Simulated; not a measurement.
# OH on Cu(111): change of the work function

How does OH on the fcc site change the work function of Cu(111) as the layer fills?

Main program and level: unnamed code; plane-wave DFT, LDA, built-in PAW.

## Step 1: The structure

The cell holds 4 atoms: 4 Cu. Cell: a = 2.553 Å, b = 2.553 Å, c = 24.253 Å, α = 90.0°, β = 90.0°, γ = 60.0°. Vacuum lies along c.

## Step 2: The clean slab

The bare slab comes first, as the zero from which every change is counted. The two lowest layers are held at bulk places and the upper ones relax. The dipole correction removes the false field that a one-sided slab makes across the periodic vacuum, so each face gets a flat vacuum level of its own.

input.yaml reads:

```yaml
crystal:
  lattice:
    - [2.5526554801, 0.0, 0.0]
    - [1.27632774, 2.2106644929, 0.0]
    - [0.0, 0.0, 24.2527034153]
  atoms:
    - { symbol: Cu, position: [0.0, 0.0, 0.3710926508] }
    - { symbol: Cu, position: [0.3333333333, 0.3333333333, 0.4570308836] }
    - { symbol: Cu, position: [0.6666666667, 0.6666666667, 0.5429691164] }
    - { symbol: Cu, position: [0.0, 0.0, 0.6289073492] }
kpoints:
  mp_grid: { grid: [13, 13, 1] }
hamiltonian:
  xc: lda
scf:
  occupations: { method: fermi_dirac, width: 0.1 }
  convergence: { dr2_threshold: 1.0e-08 }
efield:
  axis: 3
  dipole_correction: true
  ramp_position: 0.97
  ramp_width: 0.06
relax:
  f_tol: 0.02
  max_steps: 60
  constraints: [{ sites: [0, 1] }]
output:
  write_potential: true
  write_density: true
  volumetric_format: npy
```

On the command line:

```console
$ dft run input.yaml --threads 4 --pin off --max-ram 12288MiB --backend cpu --events-out ev --progress --plain --runs-dir out
```

Numbers of over 12 decimals in the logs are rounded to 6 here.

The log of the run:

```text
Engine: dft, aarch64-unknown-linux-gnu
Pseudopotentials: kind: paw
Pseudopotential: Cu, paw, valence charge 19, recommended cutoff 420 eV (normal), Cu.paw
Functional definition: SPW92
  exchange = slater_x
  correlation = pw_c
Crystal: 4 atoms, lattice volume = 136.860 Å³
Basis set: ecut = 420 eV, 2739 PW (Γ)
Bands: 46, of which v1, the nominal top of the filled ones, is band 38 counted from 1 (37 counted from 0)
Symmetry: 6 space group operations
k-points: 21 of 169 (time reversal used)
Non-local potential: Cu, projectors of the file, l = 0: 3, l = 1: 2, l = 2: 3, l = 3: 1
PAW form: soft (Blöchl's): semilocal exchange-correlation on the pseudo side does not see the compensation charge
PAW frozen core: Cu, regenerated for the run's functional, and the local potential with it (the file was generated under x = pbe(κ = 0.804, μ = 0.219515), c = pbe(β = 0.066725))
PAW one-centre angular grid: Cu, 590 points (default); XC on 64 Gauss nodes
Initial density: superposition of atomic densities (neutral atoms: chi_scale 0, normalization atom), corrected by the library's trained network
Initial wavefunctions: pseudopotential atomic-orbital guess
Functional: x = slater, c = lda
SCF iter   1: F=—  HF=-26221.493641 eV  |F-HF|=—  |Δ(HF+E_count)|=         —  Δρ=1.38e-2  dr2=1.49e-1  ethr=1.77e-3  p=0.000 e·Å  D=5.28e-14 V/Å  ΔV_dip=-0.00 eV  dr2_dipole=8.29e-8  V_vac-E_F(+/−)=5.12/5.12 eV  ⟨swp⟩=8.9  Hψ=4306  notcnv=0  defer=15
efield: sawtooth ramp at fractional position 0.9700 (set: `efield.ramp_position`, or a place that a band, a saddle search or an elastic batch's reference lends), width 0.0600; the density the first Hamiltonian is built on has a dipole p = 0.000 e·Å; the dipole correction subtracts the counter field D = 5.28e-14 V/Å, which shifts the + side's vacuum level by -0.00 eV against the − side's; the planar-averaged density in the ramp window peaks in size at 4.1e-5 e/Å³
preconditioner: auto → LDOS  [metal: Δε(μ)=0.211 eV  Ē_g=8.463 eV  σ=0.100 eV  W_gap=0.40  n_scr=18 (ndim 8)  ℏωp=21.1 eV  f_vac=0.614  D(μ)=1.64/eV (n_scr^D=10)  β→1.0]
SCF iter   2: F=—  HF=-26221.728369 eV  |F-HF|=—  |Δ(HF+E_count)|=   2.35e-1  Δρ=3.65e-2  dr2=9.76e-1  ethr=1.95e-4  p=-0.000 e·Å  D=-1.18e-5 V/Å  ΔV_dip=0.00 eV  dr2_dipole=5.93e-8  V_vac-E_F(+/−)=5.32/5.32 eV  ⟨swp⟩=3.0  Hψ=2469  notcnv=0  defer=36  recentre
SCF iter   3: F=—  HF=-26221.466389 eV  |F-HF|=—  |Δ(HF+E_count)|=   2.62e-1  Δρ=3.00e-3  dr2=7.38e-3  ethr=1.95e-4  p=-0.000 e·Å  D=-5.68e-6 V/Å  ΔV_dip=0.00 eV  dr2_dipole=3.42e-8  V_vac-E_F(+/−)=5.17/5.17 eV  ⟨swp⟩=2.6  Hψ=2071  notcnv=0  defer=36
SCF iter   4: F=—  HF=-26221.464634 eV  |F-HF|=—  |Δ(HF+E_count)|=   1.75e-3  Δρ=2.48e-4  dr2=2.25e-4  ethr=9.70e-6  p=0.000 e·Å  D=4.14e-6 V/Å  ΔV_dip=-0.00 eV  dr2_dipole=1.29e-10  V_vac-E_F(+/−)=5.17/5.17 eV  ⟨swp⟩=2.7  Hψ=1665  notcnv=0  defer=36
SCF iter   5: F=—  HF=-26221.464643 eV  |F-HF|=—  |Δ(HF+E_count)|=   8.28e-6  Δρ=1.11e-4  dr2=1.17e-5  ethr=2.96e-7  p=-0.000 e·Å  D=-7.14e-7 V/Å  ΔV_dip=0.00 eV  dr2_dipole=3.84e-10  V_vac-E_F(+/−)=5.18/5.18 eV  ⟨swp⟩=2.2  Hψ=1403  notcnv=0  defer=36
SCF iter   6: F=—  HF=-26221.464665 eV  |F-HF|=—  |Δ(HF+E_count)|=   2.27e-5  Δρ=1.33e-4  dr2=1.81e-5  ethr=1.55e-8  p=0.000 e·Å  D=1.73e-6 V/Å  ΔV_dip=-0.00 eV  dr2_dipole=2.10e-10  V_vac-E_F(+/−)=5.18/5.18 eV  ⟨swp⟩=3.3  Hψ=2087  notcnv=0  defer=36
SCF iter   7: F=—  HF=-26221.464662 eV  |F-HF|=—  |Δ(HF+E_count)|=   3.62e-6  Δρ=4.06e-5  dr2=2.09e-6  ethr=1.55e-8  p=-0.000 e·Å  D=-4.47e-7 V/Å  ΔV_dip=0.00 eV  dr2_dipole=2.34e-13  V_vac-E_F(+/−)=5.18/5.18 eV  ⟨swp⟩=2.0  Hψ=1370  notcnv=0  defer=36
SCF iter   8: F=—  HF=-26221.464652 eV  |F-HF|=—  |Δ(HF+E_count)|=   9.55e-6  Δρ=9.43e-6  dr2=1.10e-7  ethr=2.75e-9  p=-0.000 e·Å  D=-2.15e-8 V/Å  ΔV_dip=0.00 eV  dr2_dipole=2.46e-11  V_vac-E_F(+/−)=5.18/5.18 eV  ⟨swp⟩=2.1  Hψ=1369  notcnv=0  defer=36
SCF iter   9: F=—  HF=-26221.464653 eV  |F-HF|=—  |Δ(HF+E_count)|=   4.48e-7  Δρ=8.36e-6  dr2=5.02e-8  ethr=1.45e-10  p=-0.000 e·Å  D=-3.13e-7 V/Å  ΔV_dip=0.00 eV  dr2_dipole=9.17e-11  V_vac-E_F(+/−)=5.18/5.18 eV  ⟨swp⟩=2.7  Hψ=1986  notcnv=0  defer=36
SCF iter  10: F=—  HF=-26221.464653 eV  |F-HF|=—  |Δ(HF+E_count)|=   1.07e-8  Δρ=5.12e-6  dr2=2.15e-8  ethr=6.61e-11  p=0.000 e·Å  D=6.30e-7 V/Å  ΔV_dip=-0.00 eV  dr2_dipole=1.65e-10  V_vac-E_F(+/−)=5.18/5.18 eV  ⟨swp⟩=2.0  Hψ=1488  notcnv=0  defer=36
SCF iter  11: F=-26221.464653 eV  HF=-26221.464653 eV  |F-HF|=3.08e-9  |Δ(HF+E_count)|=   4.92e-9  Δρ=6.43e-7  dr2=3.31e-10  ethr=1.32e-11  p=-0.000 e·Å  D=-5.59e-8 V/Å  ΔV_dip=0.00 eV  dr2_dipole=1.08e-12  V_vac-E_F(+/−)=5.18/5.18 eV  ⟨swp⟩=9.2  Hψ=6352  notcnv=0
SCF 1 converged in 11 iterations: F = -26221.464653 eV  dr2 = 3.31e-10
  greatest PAW one-centre occupation: 1.000 electrons in one spin orbital (limit 2), on the Cu atom at site 0 (counted from 0), in its partial waves of l = 0
relax step   1: F+E_penalty+E_count = -26221.46465261 eV  Δ(F+E_penalty+E_count) = +0.000e0 eV  max|allowed force component| = 5.040e-1 eV/Å  Δτ_max = 0.0000 Å  (11 SCF iters, accepted)
Initial density: handed on by an earlier stage of this run
Initial wavefunctions: those handed on with the density
iter 1 solved again at ethr=1.07e-4 eV; its pass at ethr=3.10e-3 eV (dr2=8.15e-2 eV) is discarded
SCF iter   1: F=—  HF=-26221.526262 eV  |F-HF|=—  |Δ(HF+E_count)|=         —  Δρ=9.50e-3  dr2=7.40e-2  ethr=1.07e-4  p=-0.000 e·Å  D=-3.23e-6 V/Å  ΔV_dip=0.00 eV  dr2_dipole=4.57e-3  V_vac-E_F(+/−)=5.15/5.15 eV  ⟨swp⟩=1.8  Hψ=3681  notcnv=0  defer=32
efield: sawtooth ramp at fractional position 0.9700 (set: `efield.ramp_position`, or a place that a band, a saddle search or an elastic batch's reference lends), width 0.0600; the density the first Hamiltonian is built on has a dipole p = -0.000 e·Å; the dipole correction subtracts the counter field D = -3.23e-6 V/Å, which shifts the + side's vacuum level by +0.00 eV against the − side's; the planar-averaged density in the ramp window peaks in size at 2.0e-5 e/Å³
preconditioner: auto → LDOS  [metal: Δε(μ)=0.059 eV  Ē_g=8.616 eV  σ=0.100 eV  W_gap=0.14  n_scr=18 (ndim 8)  ℏωp=21.1 eV  f_vac=0.618  D(μ)=1.62/eV (n_scr^D=10)  β→1.0]
SCF iter   2: F=—  HF=-26221.532784 eV  |F-HF|=—  |Δ(HF+E_count)|=   6.52e-3  Δρ=1.24e-2  dr2=1.36e-1  ethr=9.74e-5  p=-0.004 e·Å  D=-4.68e-3 V/Å  ΔV_dip=0.11 eV  dr2_dipole=8.52e-3  V_vac-E_F(+/−)=5.29/5.18 eV  ⟨swp⟩=2.2  Hψ=1822  notcnv=0  defer=32  recentre
[...]
SCF iter   9: F=—  HF=-26221.521915 eV  |F-HF|=—  |Δ(HF+E_count)|=   1.53e-5  Δρ=1.79e-5  dr2=6.13e-7  ethr=5.16e-9  p=0.002 e·Å  D=3.00e-3 V/Å  ΔV_dip=-0.07 eV  dr2_dipole=2.78e-8  V_vac-E_F(+/−)=5.11/5.18 eV  ⟨swp⟩=2.0  Hψ=1363  notcnv=0  defer=36
SCF iter  10: F=—  HF=-26221.521917 eV  |F-HF|=—  |Δ(HF+E_count)|=   1.28e-6  Δρ=9.06e-6  dr2=1.36e-7  ethr=8.07e-10  p=0.002 e·Å  D=2.97e-3 V/Å  ΔV_dip=-0.07 eV  dr2_dipole=3.58e-9  V_vac-E_F(+/−)=5.11/5.18 eV  ⟨swp⟩=2.2  Hψ=1385  notcnv=0  defer=36
SCF iter  11: F=—  HF=-26221.521917 eV  |F-HF|=—  |Δ(HF+E_count)|=   1.54e-7  Δρ=4.10e-6  dr2=1.88e-8  ethr=1.79e-10  p=0.002 e·Å  D=2.96e-3 V/Å  ΔV_dip=-0.07 eV  dr2_dipole=5.31e-10  V_vac-E_F(+/−)=5.11/5.18 eV  ⟨swp⟩=2.0  Hψ=1312  notcnv=0  defer=36
SCF iter  12: F=-26221.521917 eV  HF=-26221.521917 eV  |F-HF|=2.38e-8  |Δ(HF+E_count)|=   1.06e-7  Δρ=2.18e-6  dr2=5.31e-9  ethr=1.32e-11  p=0.002 e·Å  D=2.95e-3 V/Å  ΔV_dip=-0.07 eV  dr2_dipole=2.78e-10  V_vac-E_F(+/−)=5.11/5.18 eV  ⟨swp⟩=9.1  Hψ=6509  notcnv=0
SCF 3 converged in 12 iterations: F = -26221.521917 eV  dr2 = 5.31e-9
relax step   3: F+E_penalty+E_count = -26221.52191688 eV  Δ(F+E_penalty+E_count) = -1.883e-2 eV  max|allowed force component| = 5.817e-2 eV/Å  Δτ_max = 0.1416 Å  (12 SCF iters, accepted)
SCF iter   1: F=—  HF=-26221.523036 eV  |F-HF|=—  |Δ(HF+E_count)|=         —  Δρ=1.44e-3  dr2=1.41e-3  ethr=3.58e-5  p=0.002 e·Å  D=2.95e-3 V/Å  ΔV_dip=-0.07 eV  dr2_dipole=2.65e-5  V_vac-E_F(+/−)=5.11/5.19 eV  ⟨swp⟩=3.2  Hψ=2019  notcnv=0  defer=36
efield: sawtooth ramp at fractional position 0.9700 (set: `efield.ramp_position`, or a place that a band, a saddle search or an elastic batch's reference lends), width 0.0600; the density the first Hamiltonian is built on has a dipole p = 0.002 e·Å; the dipole correction subtracts the counter field D = 2.95e-3 V/Å, which shifts the + side's vacuum level by -0.07 eV against the − side's; the planar-averaged density in the ramp window peaks in size at 1.0e-5 e/Å³
preconditioner: auto → LDOS  [metal: Δε(μ)=0.062 eV  Ē_g=8.720 eV  σ=0.100 eV  W_gap=0.15  n_scr=18 (ndim 8)  ℏωp=21.1 eV  f_vac=0.624  D(μ)=1.59/eV (n_scr^D=10)  β→1.0]
SCF iter   2: F=—  HF=-26221.522647 eV  |F-HF|=—  |Δ(HF+E_count)|=   3.90e-4  Δρ=1.19e-3  dr2=1.48e-3  ethr=1.85e-6  p=0.003 e·Å  D=3.40e-3 V/Å  ΔV_dip=-0.08 eV  dr2_dipole=1.39e-4  V_vac-E_F(+/−)=5.10/5.19 eV  ⟨swp⟩=2.4  Hψ=1883  notcnv=0  defer=36
SCF iter   3: F=—  HF=-26221.522778 eV  |F-HF|=—  |Δ(HF+E_count)|=   1.31e-4  Δρ=1.58e-3  dr2=2.09e-3  ethr=1.85e-6  p=0.002 e·Å  D=2.46e-3 V/Å  ΔV_dip=-0.06 eV  dr2_dipole=5.16e-5  V_vac-E_F(+/−)=5.13/5.19 eV  ⟨swp⟩=2.3  Hψ=1751  notcnv=0  defer=36
SCF iter   4: F=—  HF=-26221.522482 eV  |F-HF|=—  |Δ(HF+E_count)|=   2.96e-4  Δρ=8.15e-4  dr2=5.56e-4  ethr=1.85e-6  p=0.002 e·Å  D=2.52e-3 V/Å  ΔV_dip=-0.06 eV  dr2_dipole=1.42e-5  V_vac-E_F(+/−)=5.12/5.18 eV  ⟨swp⟩=2.1  Hψ=1195  notcnv=0  defer=36
SCF iter   5: F=—  HF=-26221.522386 eV  |F-HF|=—  |Δ(HF+E_count)|=   9.63e-5  Δρ=2.62e-4  dr2=5.97e-5  ethr=7.32e-7  p=0.002 e·Å  D=2.67e-3 V/Å  ΔV_dip=-0.06 eV  dr2_dipole=3.27e-6  V_vac-E_F(+/−)=5.12/5.18 eV  ⟨swp⟩=2.0  Hψ=1352  notcnv=0  defer=36
SCF iter   6: F=—  HF=-26221.522356 eV  |F-HF|=—  |Δ(HF+E_count)|=   2.99e-5  Δρ=6.14e-5  dr2=4.63e-6  ethr=7.85e-8  p=0.002 e·Å  D=2.67e-3 V/Å  ΔV_dip=-0.06 eV  dr2_dipole=5.90e-7  V_vac-E_F(+/−)=5.12/5.18 eV  ⟨swp⟩=2.0  Hψ=1411  notcnv=0  defer=36
SCF iter   7: F=—  HF=-26221.522358 eV  |F-HF|=—  |Δ(HF+E_count)|=   1.93e-6  Δρ=1.16e-5  dr2=1.29e-7  ethr=6.09e-9  p=0.002 e·Å  D=2.68e-3 V/Å  ΔV_dip=-0.06 eV  dr2_dipole=4.32e-9  V_vac-E_F(+/−)=5.12/5.18 eV  ⟨swp⟩=2.0  Hψ=1590  notcnv=0  defer=36
SCF iter   8: F=—  HF=-26221.522358 eV  |F-HF|=—  |Δ(HF+E_count)|=   2.71e-7  Δρ=5.26e-6  dr2=2.52e-8  ethr=1.69e-10  p=0.002 e·Å  D=2.68e-3 V/Å  ΔV_dip=-0.07 eV  dr2_dipole=3.96e-10  V_vac-E_F(+/−)=5.12/5.18 eV  ⟨swp⟩=2.1  Hψ=1544  notcnv=0  defer=36
SCF iter   9: F=-26221.522358 eV  HF=-26221.522358 eV  |F-HF|=1.83e-8  |Δ(HF+E_count)|=   6.26e-8  Δρ=1.31e-6  dr2=1.79e-9  ethr=1.32e-11  p=0.002 e·Å  D=2.68e-3 V/Å  ΔV_dip=-0.07 eV  dr2_dipole=9.67e-11  V_vac-E_F(+/−)=5.12/5.18 eV  ⟨swp⟩=9.8  Hψ=6628  notcnv=0
SCF 4 converged in 9 iterations: F = -26221.522358 eV  dr2 = 1.79e-9
relax step   4: F+E_penalty+E_count = -26221.52235821 eV  Δ(F+E_penalty+E_count) = -4.413e-4 eV  max|allowed force component| = 7.319e-4 eV/Å  Δτ_max = 0.0176 Å  (9 SCF iters, accepted)
NSCF: frozen V_eff on 21 k-points
the band table was solved once a step of the walk had ended and its energy, with any forces and stress, was formed, with the checks that follow a solve (5017 applications of the Hamiltonian). They found nothing against the state; the energy, forces and stress were not computed again (output.eigenvalues in the input reference)
WARN: The output density's exchange-correlation potential varies sharply where the density is thin. Do not read a vacuum level from v_tot or v_xc, or from such a field of the output density. On a cell that repeats whose density bears no net charge and no dipole along the vacuum's axis use v_es (v_loc + v_h of the components); under efield.dipole_correction with no amplitude use v_es + v_field, which holds any externa [...]
SCF converged after 9 iterations
Free energy (F): -26221.522358 eV
Harris-Foulkes:  -26221.522358 eV  (|F-HF|=1.83e-8)
Internal energy: -26221.471595 eV  (E = F + TS)
E sigma→0 (E₀):  -26221.496976 eV
Entropy (-TS):   -0.050763 eV (-12.691 meV/atom)
Fermi energy:    2.305706 eV
Dipole field:    D = 0.002698 V/Å  (p = 0.002040 e·Å, saw-weighted, corrected)
Work function:   Φ+ = 5.1182 eV   Φ− = 5.1836 eV
Levels:          The Fermi level and band energies are counted from a zero that moves with the ramp; work functions are not
--- Per-component energies (eV) ---
  E_band       = -2515.249166
  E_kinetic    = 1202.120268
  E_local      = -187491.188213  (includes V_loc(G=0)·N_el)
  E_nonlocal   = 1579.780349
  E_hartree    = 92233.832411
  E_xc         = -354.819166
  E_vxc        = -460.158040  (∫ρ·V_xc dr)
  E_paw        = -6375.863492  (= ΣΔE_a)
  E_vpaw       = -1813.489235  (= ΣTr[D̂ρ^β])
  E_aug_tail   = 0.000807  (compensation charges beyond the density's cutoff)
  E_efield     = 0.000003  (sawtooth field / dipole correction)
  E_vefield    = 0.016533  (∫n·V_field dr)
  E_ewald      = 72982.866798
  E_core_change = 1.798640  (= ΣΔE_core)
  E_smearing   = -0.050763  (= −TS)
  E_closure    = -0.000000  (closes the sum)
  Σ components = -26221.522358   (vs F -26221.522358, Δ=0.00e0)
--- Forces (eV/Å), atoms counted from 1 ---
  atom   1  Cu     0.00000000     0.00000000     0.48419345
  atom   2  Cu    -0.00000000     0.00000000    -0.48386019
  atom   3  Cu     0.00000000     0.00000000    -0.00073195
  atom   4  Cu    -0.00000000    -0.00000000     0.00037991
  max |Σ_I F_I| component: 1.88e-5 eV/Å
--- Band table (eV; the first three rows and the last of 21) ---
  k-point 0: bands = [... 34 lower, 0.2192, 0.5865, 0.5865, 0.7355, 0.7355, 1.1626, 2.2288, 6.9059, ... 4 higher]
  k-point 1: bands = [... 34 lower, 0.2657, 0.3926, 0.5433, 0.5836, 0.7375, 1.5474, 2.7020, 7.0588, ... 4 higher]
  k-point 2: bands = [... 34 lower, 0.2079, 0.2604, 0.5759, 0.7432, 0.7439, 2.2355, 3.7113, 7.5152, ... 4 higher]
  k-point 20: bands = [... 34 lower, 0.6195, 0.6818, 4.3931, 5.4130, 6.3873, 6.7088, 6.9700, 7.9626, ... 4 higher]
--- Relaxed structure (4 steps of the walk, 4 accepted, 0 SCFs on fresh bases) ---
  F+E_penalty+E_count = -26221.52235821 eV   max|allowed force component| = 7.319e-4 eV/Å
  atoms:
    - { symbol: Cu, position: [0.0, 0.0, 0.3710926508] }
    - { symbol: Cu, position: [0.333333, 0.333333, 0.4570308836] }
    - { symbol: Cu, position: [0.666667, 0.666667, 0.538809] }
    - { symbol: Cu, position: [-9.635825479423534e-18, 0, 0.619772] }
```

The job ended after 17 s (4 threads of Arm Neoverse V1, shared host; peak memory 0.45 GiB; 67 s of CPU time).

Relaxation path:

```csv
step,energy less that of the first step (eV),largest force component (eV/Å)
1,0.0000,0.5040
2,-0.0384,0.3193
3,-0.0573,0.0582
4,-0.0577,0.0007
```

The run keeps the 6 symmetry operations that it works with, so distortions that break them were not tested.

The atoms that moved most (Å):

```csv
atom,dx,dy,dz,length
Cu4,0.000,0.000,-0.222,0.222
Cu3,0.000,0.000,-0.101,0.101
```

Final coordinates:

```xyz
4
Lattice="2.5527 0.0000 0.0000 1.2763 2.2107 0.0000 0.0000 0.0000 24.2527" Properties=species:S:1:pos:R:3
Cu    0.0000    0.0000    9.0000
Cu    1.2763    0.7369   11.0842
Cu    2.5527    1.4738   13.0676
Cu    0.0000    0.0000   15.0312
```

Numbers from this step:

- energy at zero smearing: -26221.4970 eV
- work function, upper face: 5.118 eV
- work function, lower face: 5.184 eV
- dipole along the normal: 0.002040 e·Å
- step between the vacuum levels: -0.06543 eV

Running mean over 2.084 Å of the planar mean; the ramp of the sawtooth is left out. The electron's electrostatic potential energy less the Fermi level by z:

```
z (Å)  electron's electrostatic potential energy less the Fermi level (eV)
    3                                                                 5.18
    4                                                                 5.18
    5                                                                 5.18
    6                                                                 5.14
    7                                                                 4.53
    8                                                                -2.40
    9                                                                -8.26
   10                                                                -8.55
   11                                                                -8.75
   12                                                                -9.72
   13                                                                -8.97
   14                                                                -9.83
   15                                                                -8.52
   16                                                                -2.80
   17                                                                 4.40
   18                                                                 5.07
   19                                                                 5.11
   20                                                                 5.12
   21                                                                 5.12
```

The relaxation took 4 steps and lowered the energy by 0.058 eV; the largest force on the free atoms ends at 7.3e-4 eV/Å.

The work function of the upper face is 5.12 eV.

(Part 1 of 5 ends here.)

[Logs are printed without paths, hosts, clocks, repeated set-up lines and the standing remarks that a program may print on its own settings, such as how far it seeks lower states.]

[Hosts, paths, dates, database ids (printed as entryN), source tags and the programs' standing remarks are cut or masked in the printed files.]

[Maps of the electrostatic potential energy from the program leave out the sawtooth potential of an applied field or a dipole correction, so their vacuum need not be flat; planar profiles and work functions include it.]
